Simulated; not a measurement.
# The 2H-WSSe bilayer (2H stacking) between two gates, part 2 of 3

Aim: screening and gap of the neutral 2H-WSSe bilayer (2H stacking) between oppositely charged gates.

Plane-wave DFT, PBE-D3(BJ), built-in PAW (the session's first sound run).

So far. Step 2 (Relaxation): The lattice constant a goes from 3.250 to 3.218 Å.

## Step 3: Gated layer, displacement field 0, start network

The slab is cut off from its images along the normal. Two sheets of opposite charge stand for the gates, so the stack stays neutral in a displacement field; barriers ahead of the sheets keep electrons from leaking to them. The uncharged case sets the zero.

The cell differs from the one that the last finished run ended in (c 51.560 → 49.801 Å).

Contents of input.yaml:

```yaml
crystal:
  lattice:
    - [3.2182606269, 0.0, 0.0]
    - [-1.6091303135, 2.7870954589, 0.0]
    - [0.0, 0.0, 49.8011797116]
  atoms:
    - { symbol: Se, position: [0.3333333333, 0.6666666667, 0.4046088891] }
    - { symbol: W, position: [0.0, 0.0, 0.4391213621] }
    - { symbol: S, position: [0.3333333333, 0.6666666667, 0.470077741] }
    - { symbol: Se, position: [0.0, 0.0, 0.5299035754] }
    - { symbol: W, position: [0.3333333333, 0.6666666667, 0.5643994067] }
    - { symbol: S, position: [0.0, 0.0, 0.5953911109] }
  periodic: [true, true, false]
  symmetry: { detect: true }
kpoints:
  mp_grid: { grid: [24, 24, 1] }
  band_path:
    path: [[0, 0, 0], [0.5, 0, 0], [0.33333333, 0.33333333, 0], [0, 0, 0]]
    npoints: 16
hamiltonian:
  xc: pbe
  dispersion: d3bj
scf:
  occupations: { method: fermi_dirac, width: 0.02585 }
  convergence: { dr2_threshold: 1.0e-10 }
output:
  forces: true
  eigenvalues: true
  dos: { projected: true, e_range: [-3, 3], de: 0.01 }
  write_potential: true
  write_density: true
  volumetric_format: npy
  elf: true
external_charges:
  - { charge: 0, barrier: 10, axis: 3, height: 33.151, sigma: 0.25 }
  - { charge: 0, barrier: 10, axis: 3, height: 16.65, sigma: 0.25 }
```

Started as:

```console
$ dft run input.yaml --threads 4 --pin off --max-ram 8192MiB --backend cpu --events-out ev --progress --plain --runs-dir out
```

Numbers of over 12 decimals in the logs are rounded to 6 here.

Log:

```text
[...]
Crystal: 6 atoms, lattice volume = 446.697 Å³
Basis set: ecut = 420 eV, 8879 PW (Γ), exchange–correlation on 48×48×720 points (8 copies of the dense FFT grid, shifted against one another)
Bands: 44, of which v1, the nominal top of the filled ones, is band 36 counted from 1 (35 counted from 0)
Symmetry: 6 space group operations
[...]
k-points: 61 of 576 (time reversal used)
[...]
SCF iter   1: F=—  HF=-33518.261406 eV  |F-HF|=—  |Δ(HF+E_count)|=         —  Δρ=2.84e-3  dr2=1.24e-1  ethr=1.77e-3  ⟨swp⟩=17.8  Hψ=19539  notcnv=0  defer=8
[...]
SCF iter  15: F=-33518.268361 eV  HF=-33518.268361 eV  |F-HF|=1.75e-10  |Δ(HF+E_count)|=  6.04e-10  Δρ=3.25e-8  dr2=1.89e-11  ethr=1.00e-12  ⟨swp⟩=24.0  Hψ=23230  notcnv=0
SCF 1 converged in 15 iterations: F = -33518.268361 eV  dr2 = 1.89e-11
[...]
NSCF: frozen V_eff on 49 k-points
WARN: The output density's exchange-correlation potential varies sharply where the density is thin. Do not read a vacuum level from v_tot or v_xc, or from such a field of the output density. On a cell that repeats whose density bears no net charge and no dipole along the vacuum's axis use v_es (v_loc + v_h of the components); under efield.dipole_correction with no amplitude use v_es + v_field, which holds any externa [...]
SCF converged after 15 iterations
Free energy (F): -33518.268361 eV
[...]
Internal energy: -33518.268361 eV  (E = F + TS)
E sigma→0 (E₀):  -33518.268361 eV
Fermi energy:    -4.465177 eV
[...]
--- Forces (eV/Å), atoms and charges each counted from 1 ---
  atom   1  Se    -0.00000000    -0.00000000     0.00741128
  atom   2  W      0.00000000     0.00000000     0.00037703
  atom   3  S     -0.00000000    -0.00000000    -0.00285464
  atom   4  Se    -0.00000000     0.00000000     0.00319066
  atom   5  W     -0.00000000    -0.00000000    -0.00045208
  atom   6  S      0.00000000    -0.00000000    -0.00534232
  external charge   1     0.00000000     0.00000000     0.00424345
  external charge   2     0.00000000     0.00000000    -0.00657402
  max |Σ_I F_I| component, the external charges' with the atoms': 6.30e-7 eV/Å
--- Band table (eV; the first three rows and the last of 61) ---
  k-point 0: bands = [... 32 lower, -6.2567, -6.2567, -5.6412, -4.9511, -2.7367, -2.7367, -2.4730, -2.4730, ... 4 higher]
  k-point 1: bands = [... 32 lower, -6.2988, -6.2812, -5.6334, -4.9833, -2.7643, -2.7048, -2.5879, -2.4867, ... 4 higher]
  k-point 2: bands = [... 32 lower, -6.4122, -6.3374, -5.6422, -5.0805, -2.8922, -2.7898, -2.6968, -2.4451, ... 4 higher]
  k-point 60: bands = [... 32 lower, -7.9426, -7.4133, -5.7058, -5.0564, -3.8689, -3.2178, -2.7946, -1.9107, ... 4 higher]
```

The job ended after 75 s (4 threads of Arm Neoverse V1, shared host; peak memory 1.5 GiB).

In the SCF lines HF is the Harris–Foulkes energy and dr2 the Hartree energy of the density residual, in eV; the loop may stop once dr2 is under the threshold and the program's other checks hold. Hψ counts applications of the Hamiltonian.

This step gave:

```
gap on the k-mesh                                                                   : 1.011 eV
gap along the path                                                                  : 1.011 eV
smallest direct gap along the path                                                  : 1.188 eV
gap, the smaller of path and mesh                                                   : 1.011 eV
potential beyond the upper barrier and gate, less the barrier, from the Fermi level : 5.163 eV
```

Running mean over a fixed 2.6 Å (it still follows the layers) of the planar mean; beyond a gate it holds the 10 eV model barrier. Electron's electrostatic potential energy less the Fermi level against z:

```tsv
z (Å)	electron's electrostatic potential energy less the Fermi level (eV)
4	13.8
5	13.8
6	13.8
7	13.8
8	13.8
9	13.8
10	13.8
11	13.8
12	13.8
13	13.8
14	13.8
15	13.7
16	11.2
17	7.41
18	3.50
19	-0.206
20	-4.42
21	-10.5
22	-11.6
23	-9.56
24	-2.89
25	-0.736
26	-2.70
27	-8.81
28	-10.8
29	-10.3
30	-3.20
31	1.86
32	5.71
33	9.58
34	13.4
35	15.2
36	15.2
37	15.2
38	15.2
39	15.2
40	15.2
41	15.2
42	15.2
43	15.2
44	15.2
45	15.2
46	15.2
```

The density of states has structure finer than the step of the table below, so its rows give means over 0.2 eV, whole bins alone (the curve runs from -3 to 2.31 eV). Peaks (eV: height): -2.80: 10.00, -2.43: 10.8, 1.50: 8.74, 1.89: 8.61, 1.95: 9.33, 2.13: 10.7, 2.23: 9.96.

The density of states by energy, zero at the Fermi level of the run, which the smearing sets inside the gap; means over each step:

energy (eV), density of states (states/eV a cell) and a bar:
```
     -2.8        6.4 ########################
     -2.6        4.8 ##################
     -2.4        5.5 #####################
     -2.2        3.8 ###############
     -2.0        5.5 #####################
     -1.8        4.3 ################
     -1.6        2.6 ##########
     -1.4        3.5 #############
     -1.2        3.9 ###############
     -1.0        1.8 #######
     -0.8        1.1 ####
     -0.6        0.6 ##
     -0.4        0.0 
     -0.2        0.0 
      0.0        0.0 
      0.2        0.0 
      0.4        0.0 
      0.6        1.4 #####
      0.8        2.8 ###########
      1.0        2.5 #########
      1.2        2.7 ##########
      1.4        7.2 ###########################
      1.6        5.9 ######################
      1.8        5.7 #####################
      2.0        6.6 #########################
      2.2        8.0 ##############################
```

Projected DOS per atom over height of the atomic layer and energy from the Fermi level. Layers: Se W S Se W S from below.

Values in states/eV, 22 rows by 6 columns, each cell a mean:
```
0.41 1.43 0.53 0.80 3.28 0.94
0.52 2.00 0.52 0.60 2.09 0.48
0.47 2.31 0.70 0.28 1.14 0.17
0.85 3.18 0.68 0.50 1.36 0.23
0.51 1.70 0.27 0.16 0.40 0.07
0.52 1.56 0.24 0.03 0.09 0.01
0.55 1.35 0.25 0.05 0.12 0.02
0.11 0.23 0.06 0.01 0.03 0.01
0.00 0.00 0.00 0.00 0.00 0.00
0.00 0.00 0.00 0.00 0.00 0.00
0.00 0.00 0.00 0.00 0.00 0.00
0.00 0.02 0.02 0.02 0.09 0.02
0.00 0.03 0.03 0.11 0.63 0.12
0.00 0.02 0.01 0.20 1.10 0.29
0.03 0.31 0.15 0.50 1.92 0.77
0.09 0.67 0.19 0.44 1.14 0.56
0.25 1.13 0.34 0.28 0.38 0.26
0.50 2.04 0.69 1.15 0.94 0.58
0.30 0.69 0.33 1.00 0.70 0.56
0.73 0.73 0.41 1.36 0.91 1.05
1.08 0.73 0.51 1.24 0.60 1.07
1.18 0.95 0.60 1.00 0.52 0.75
```
Columns: height of the atomic layer (Å) from 20.1 to 29.7 (not evenly spaced); rows upwards: energy from the Fermi level (eV) from -2.98 to 2.27.

Electronic bands along the path, in eV, zero at the Fermi level of the run, which the smearing sets inside the gap:

```tsv
point	band 33	band 34	band 35	band 36	band 37	band 38	band 39	band 40
Γ	-1.79	-1.79	-1.18	-0.49	1.73	1.73	1.99	1.99
halfway	-2.33	-2.13	-2.01	-1.43	0.82	1.30	1.51	1.97
M	-2.19	-2.18	-1.53	-1.52	1.53	1.79	2.17	2.47
halfway	-3.25	-2.77	-1.60	-0.94	1.20	1.83	2.10	2.25
K	-3.48	-2.95	-1.24	-0.59	0.60	1.25	1.67	2.55
halfway	-2.60	-2.01	-1.94	-1.29	0.52	1.22	1.40	1.85
Γ	-1.79	-1.79	-1.18	-0.49	1.73	1.73	1.99	1.99
```

ELF in the ca plane at fractional y = 0.667, with atoms of Se and S and W within 0.2 Å of it. It is the smooth field of the valence electrons, not physical close to the nuclei.

Ten even steps from '0' (0.00) to '9' (0.93), each cell a mean:
```
00000000000000000123332233123321015777764334
00000000000000000112331233122210015777764334
00000000000000024567764222357764103566642222
00000000000001368887777422588898500234424665
00000000000002579985356423673389810012236547
00000000000002579984256423662289810012237437
00000000000001368987677422687799600134425665
00000000000000135777775322368876202566642332
```
Columns run along c (16.0 Å, from fractional 0.26 to 0.58 of the cell), rows up along a (3.2 Å). Atoms in or near the plane, at fractional coordinates: Se at (0.40, 0.33), S at (0.47, 0.33), W at (0.56, 0.33).

Valence density in the ca plane at fractional y = 0.667, with atoms of Se and S and W within 0.2 Å of it. It is the smooth field of the valence electrons, not physical close to the nuclei.

Values in e/Å³, 5 rows by 16 columns, each cell a mean:
```
 0  0  0  0  0  0  0  1  0  0  0  0  0  0  0  0
 0  0  0  0  0  0  0  0  0  0  0  0  0  1  0  0
 0  0  0  0  0  7  2  0  1  1  0  0  0  4  2  0
 0  0  0  0  0 14  3  0  1  1  0  0  1  4  2  0
 0  0  0  0  0  1  1  0  1  1  0  0  0  1  1  0
```
Columns run along c (16.0 Å, from fractional 0.29 to 0.62 of the cell), rows up along a (3.2 Å). Atoms in or near the plane, at fractional coordinates: Se at (0.40, 0.33), S at (0.47, 0.33), W at (0.56, 0.33).

Electrostatic potential energy in the ca plane at fractional y = 0.667, with atoms of Se and S and W within 0.2 Å of it. With pseudopotentials it is smooth inside the atoms' cores, unlike the true potential.

Ten even steps from '0' (-49 eV) to '9' (9 eV), each cell a mean:
```
99999999999888888877776544577778887765677777
99999999999888888877776544577788887755677777
99999999999888888776666655666677888776676556
99999999999888887644446777652246788877763002
99999999999888887545544777621115788887740000
99999999999888887545644677611215788887740000
99999999999888887644445777641136788877752001
99999999999888888765566666666677888776765445
```
Columns run along c (16.0 Å, from fractional 0.26 to 0.58 of the cell; values clipped at the 3rd and 97th percentile), rows up along a (3.2 Å). Atoms in or near the plane, at fractional coordinates: Se at (0.40, 0.33), S at (0.47, 0.33), W at (0.56, 0.33).

The gap, the smaller of path and mesh, is 1.011 eV.

## Step 4: Gated layer, displacement field 0.905 V/nm

input.yaml, as its differences from that of step 3:

```diff
@@ -28,3 +28,2 @@
   eigenvalues: true
-  dos: { projected: true, e_range: [-3, 3], de: 0.01 }
   write_potential: true
@@ -32,5 +31,6 @@
   volumetric_format: npy
-  elf: true
 external_charges:
   - { charge: 0, barrier: 10, axis: 3, height: 33.151, sigma: 0.25 }
+  - { charge: -0.004485, axis: 3, height: 34.651, sigma: 0.5 }
   - { charge: 0, barrier: 10, axis: 3, height: 16.65, sigma: 0.25 }
+  - { charge: 0.004485, axis: 3, height: 15.15, sigma: 0.5 }
```

Log:

```text
[...]
Crystal: 6 atoms, lattice volume = 446.697 Å³
Basis set: ecut = 420 eV, 8879 PW (Γ), exchange–correlation on 48×48×720 points (8 copies of the dense FFT grid, shifted against one another)
Bands: 44, of which v1, the nominal top of the filled ones, is band 36 counted from 1 (35 counted from 0)
Symmetry: 6 space group operations
[...]
k-points: 61 of 576 (time reversal used)
[...]
SCF iter   1: F=—  HF=-33518.946527 eV  |F-HF|=—  |Δ(HF+E_count)|=         —  Δρ=2.02e-2  dr2=2.97e0  ethr=3.10e-3  ⟨swp⟩=18.7  Hψ=20160  notcnv=0
[...]
SCF iter  18: F=-33518.260428 eV  HF=-33518.260428 eV  |F-HF|=5.82e-11  |Δ(HF+E_count)|=  5.09e-11  Δρ=3.09e-8  dr2=4.27e-12  ethr=1.00e-12  ⟨swp⟩=10.7  Hψ=17075  notcnv=0
SCF 1 converged in 18 iterations: F = -33518.260428 eV  dr2 = 4.27e-12
[...]
SCF converged after 18 iterations
Free energy (F): -33518.260428 eV
[...]
Internal energy: -33518.260428 eV  (E = F + TS)
E sigma→0 (E₀):  -33518.260428 eV
Fermi energy:    -4.476214 eV
[...]
--- Forces (eV/Å), atoms and charges each counted from 1 ---
  atom   1  Se    -0.00000000    -0.00000000     0.01061525
  atom   2  W      0.00000000     0.00000000    -0.00638573
  atom   3  S     -0.00000000    -0.00000000     0.00145251
  atom   4  Se    -0.00000000     0.00000000     0.00638293
  atom   5  W      0.00000000    -0.00000000    -0.00630525
  atom   6  S      0.00000000     0.00000000    -0.00284765
  external charge   1     0.00000000     0.00000000     0.00401461
  external charge   2     0.00000000     0.00000000    -0.00020299
  external charge   3     0.00000000     0.00000000    -0.00692603
  external charge   4     0.00000000     0.00000000     0.00020274
  max |Σ_I F_I| component, the external charges' with the atoms': 3.79e-7 eV/Å
--- Band table (eV; the first three rows and the last of 61) ---
  k-point 0: bands = [... 32 lower, -6.2261, -6.2261, -5.6501, -4.9330, -2.7781, -2.7781, -2.5219, -2.5219, ... 4 higher]
  k-point 1: bands = [... 32 lower, -6.2684, -6.2551, -5.6410, -4.9641, -2.8061, -2.7456, -2.6373, -2.5362, ... 4 higher]
  k-point 2: bands = [... 32 lower, -6.3821, -6.3202, -5.6504, -5.0577, -2.9425, -2.8311, -2.7384, -2.4934, ... 4 higher]
  k-point 60: bands = [... 32 lower, -7.9609, -7.3818, -5.7510, -5.0267, -3.9139, -3.1864, -2.8288, -1.9567, ... 4 higher]
```

Elapsed: 85 s, on 4 threads; peak memory 1.3 GiB.

Numbers from this step:

* gap on the k-mesh: 0.9510 eV
* gap along the path: 0.9510 eV
* smallest direct gap along the path: 1.113 eV
* gap, the smaller of path and mesh: 0.9510 eV
* potential beyond the upper barrier and gate, less the barrier, from the Fermi level: 5.572 eV

The electronic bands at the labelled points (eV, zero at the Fermi level of the run, which the smearing sets inside the gap):

```tsv
point	band 33	band 34	band 35	band 36	band 37	band 38	band 39	band 40
Γ	-1.75	-1.75	-1.17	-0.46	1.70	1.70	1.95	1.95
halfway	-2.32	-2.09	-2.02	-1.38	0.78	1.27	1.53	2.01
M	-2.23	-2.21	-1.49	-1.47	1.49	1.75	2.22	2.50
halfway	-3.21	-2.73	-1.63	-0.90	1.17	1.87	2.06	2.24
K	-3.48	-2.91	-1.27	-0.55	0.56	1.29	1.65	2.52
halfway	-2.58	-1.98	-1.97	-1.25	0.49	1.23	1.37	1.86
Γ	-1.75	-1.75	-1.17	-0.46	1.70	1.70	1.95	1.95
```

The gap, the smaller of path and mesh, is 0.951 eV.

## Step 5: Gated layer, displacement field 1.81 V/nm

input.yaml, as its differences from that of step 4:

```diff
@@ -33,4 +33,4 @@
   - { charge: 0, barrier: 10, axis: 3, height: 33.151, sigma: 0.25 }
-  - { charge: -0.004485, axis: 3, height: 34.651, sigma: 0.5 }
+  - { charge: -0.00897, axis: 3, height: 34.651, sigma: 0.5 }
   - { charge: 0, barrier: 10, axis: 3, height: 16.65, sigma: 0.25 }
-  - { charge: 0.004485, axis: 3, height: 15.15, sigma: 0.5 }
+  - { charge: 0.00897, axis: 3, height: 15.15, sigma: 0.5 }
```

Log:

```text
[...]
Crystal: 6 atoms, lattice volume = 446.697 Å³
Basis set: ecut = 420 eV, 8879 PW (Γ), exchange–correlation on 48×48×720 points (8 copies of the dense FFT grid, shifted against one another)
Bands: 44, of which v1, the nominal top of the filled ones, is band 36 counted from 1 (35 counted from 0)
Symmetry: 6 space group operations
[...]
k-points: 61 of 576 (time reversal used)
[...]
--- Band table (eV; the first three rows and the last of 61) ---
  k-point 0: bands = [... 32 lower, -6.1966, -6.1966, -5.6612, -4.9132, -2.8201, -2.8201, -2.5714, -2.5714, ... 4 higher]
  k-point 1: bands = [... 32 lower, -6.2390, -6.2304, -5.6506, -4.9434, -2.8486, -2.7869, -2.6871, -2.5863, ... 4 higher]
  k-point 2: bands = [... 32 lower, -6.3530, -6.3048, -5.6597, -5.0335, -2.9937, -2.8727, -2.7808, -2.5422, ... 4 higher]
  k-point 60: bands = [... 32 lower, -7.9746, -7.3510, -5.7968, -4.9981, -3.9594, -3.1562, -2.8650, -2.0034, ... 4 higher]
[key lines of the parts left out:]
SCF converged after 19 iterations
Free energy (F): -33518.249157 eV
Fermi energy:    -4.487387 eV
```

Wall time 80 s (4 threads); peak memory 1.3 GiB.

The electronic bands at the labelled points (eV, zero at the Fermi level of the run, which the smearing sets inside the gap):

```tsv
point	band 33	band 34	band 35	band 36	band 37	band 38	band 39	band 40
Γ	-1.71	-1.71	-1.17	-0.43	1.67	1.67	1.92	1.92
halfway	-2.31	-2.05	-2.03	-1.33	0.75	1.24	1.54	2.05
M	-2.27	-2.24	-1.45	-1.43	1.46	1.72	2.26	2.50
halfway	-3.18	-2.69	-1.67	-0.86	1.13	1.90	2.03	2.22
K	-3.49	-2.86	-1.31	-0.51	0.53	1.33	1.62	2.48
halfway	-2.55	-2.00	-1.94	-1.20	0.46	1.24	1.34	1.86
Γ	-1.71	-1.71	-1.17	-0.43	1.67	1.67	1.92	1.92
```

The gap, the smaller of path and mesh, is 0.888 eV.

## Step 6: Gated layer, displacement field 2.71 V/nm

input.yaml, as its differences from that of step 5:

```diff
@@ -33,4 +33,4 @@
   - { charge: 0, barrier: 10, axis: 3, height: 33.151, sigma: 0.25 }
-  - { charge: -0.00897, axis: 3, height: 34.651, sigma: 0.5 }
+  - { charge: -0.013454, axis: 3, height: 34.651, sigma: 0.5 }
   - { charge: 0, barrier: 10, axis: 3, height: 16.65, sigma: 0.25 }
-  - { charge: 0.00897, axis: 3, height: 15.15, sigma: 0.5 }
+  - { charge: 0.013454, axis: 3, height: 15.15, sigma: 0.5 }
```

Log:

```text
[...]
Crystal: 6 atoms, lattice volume = 446.697 Å³
Basis set: ecut = 420 eV, 8879 PW (Γ), exchange–correlation on 48×48×720 points (8 copies of the dense FFT grid, shifted against one another)
Bands: 44, of which v1, the nominal top of the filled ones, is band 36 counted from 1 (35 counted from 0)
Symmetry: 6 space group operations
[...]
k-points: 61 of 576 (time reversal used)
[...]
--- Band table (eV; the first three rows and the last of 61) ---
  k-point 0: bands = [... 32 lower, -6.1683, -6.1683, -5.6741, -4.8923, -2.8628, -2.8628, -2.6213, -2.6213, ... 4 higher]
  k-point 1: bands = [... 32 lower, -6.2107, -6.2072, -5.6615, -4.9215, -2.8918, -2.8289, -2.7373, -2.6368, ... 4 higher]
  k-point 2: bands = [... 32 lower, -6.3251, -6.2915, -5.6697, -5.0084, -3.0457, -2.9147, -2.8238, -2.5914, ... 4 higher]
  k-point 60: bands = [... 32 lower, -7.9835, -7.3210, -5.8432, -4.9704, -4.0054, -3.1270, -2.9031, -2.0507, ... 4 higher]
[key lines of the parts left out:]
SCF converged after 19 iterations
Free energy (F): -33518.234556 eV
Fermi energy:    -4.498780 eV
```

The job ended after 82 s (4 threads; peak memory 1.3 GiB; 5.4 min of CPU time).

The electronic bands at the labelled points (eV, zero at the Fermi level of the run, which the smearing sets inside the gap):

```tsv
point	band 33	band 34	band 35	band 36	band 37	band 38	band 39	band 40
Γ	-1.67	-1.67	-1.18	-0.39	1.64	1.64	1.88	1.88
halfway	-2.31	-2.03	-2.01	-1.29	0.71	1.20	1.54	2.09
M	-2.30	-2.27	-1.41	-1.38	1.42	1.68	2.30	2.49
halfway	-3.15	-2.65	-1.70	-0.82	1.10	1.91	2.01	2.21
K	-3.48	-2.82	-1.34	-0.47	0.49	1.37	1.60	2.45
halfway	-2.51	-2.03	-1.90	-1.16	0.43	1.25	1.31	1.86
Γ	-1.67	-1.67	-1.18	-0.39	1.64	1.64	1.88	1.88
```

The gap, the smaller of path and mesh, is 0.822 eV.

(Part 2 of 3 ends here.)

[Logs are printed without paths, hosts, clocks, repeated set-up lines and the standing remarks that a program may print on its own settings, such as how far it seeks lower states.]

[Hosts, paths, dates, database ids (printed as entryN), source tags and the programs' standing remarks are cut or masked in the printed files.]

[Maps of the electrostatic potential energy from the program leave out the sawtooth potential of an applied field or a dipole correction, so their vacuum need not be flat; planar profiles and work functions include it.]

[The density of states shown here was stored with 400 of the rows of the run's finer table, so its peaks can read low, often by over a quarter, or be missed, and its means over a window can be off by a tenth or more.]
